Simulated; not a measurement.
# Calculated records

```
! title: AgBi2 (built on the sites of a database entry of In2Au): from the cell to its phonons
! method: DFT PBEsol, scalar-relativistic, plane waves, PAW
! program: unnamed code
! settings of one run: cutoff 420 eV, 10×10×10 k-mesh, 2×2×2 q-mesh, Methfessel-Paxton occupations, smearing width 0.15 eV
! cost: 2 runs, 65 s in all on 8 threads of Arm Neoverse V2, shared host (the runs of this entry)
! notes: The structure was built from a prototype and need not be the compound’s stable phase. The program’s warnings: eigensolver not converged. With no gap, or one that is small against the smearing, the frequencies hang on the k mesh and the smearing, most of all near Kohn anomalies. The phonon runs are without spin polarisation, although the cell has an odd electron count. Spin-orbit coupling is left out, which can matter for the heavy elements here. A phonon run warned that its eigensolver left some bands unconverged in a pass. The starting cell was built on a prototype and not taken from a measurement, so the phase need not exist. [rest of the remark cut]
! space group (within 0.01 Å): Fm-3m
! volume per atom: 28.2 Å³
! electronic character: no gap on this mesh
! highest optical mode at the zone centre (no LO-TO term): 102 cm⁻¹
! lowest optical zone-centre mode: 72.7 cm⁻¹
! lowest mode on the q mesh (acoustic modes at Γ apart): 38.3 cm⁻¹
! highest frequency on the path or at a solved wavevector: 111 cm⁻¹
! zero-point energy per atom: 13.6 meV
! heat capacity at 300 K: 24.7 J/(mol atoms K)
! vibrational entropy at 300 K: 53.0 J/(mol atoms K)
! Debye temperature (second moment): 144 K
! imaginary modes on the 2×2×2 q mesh: none
CELL_PARAMETERS angstrom
0.00000 3.48256 3.48256
3.48256 0.00000 3.48256
3.48256 3.48256 0.00000
ATOMIC_POSITIONS crystal
Bi 0.25000 0.25000 0.25000
Bi 0.75000 0.75000 0.75000
Ag 0.00000 0.00000 0.00000
```

[Logs are printed without paths, hosts, clocks, repeated set-up lines and the standing remarks that a program may print on its own settings, such as how far it seeks lower states.]

[Hosts, paths, dates, database ids (printed as entryN), source tags and the programs' standing remarks are cut or masked in the printed files.]
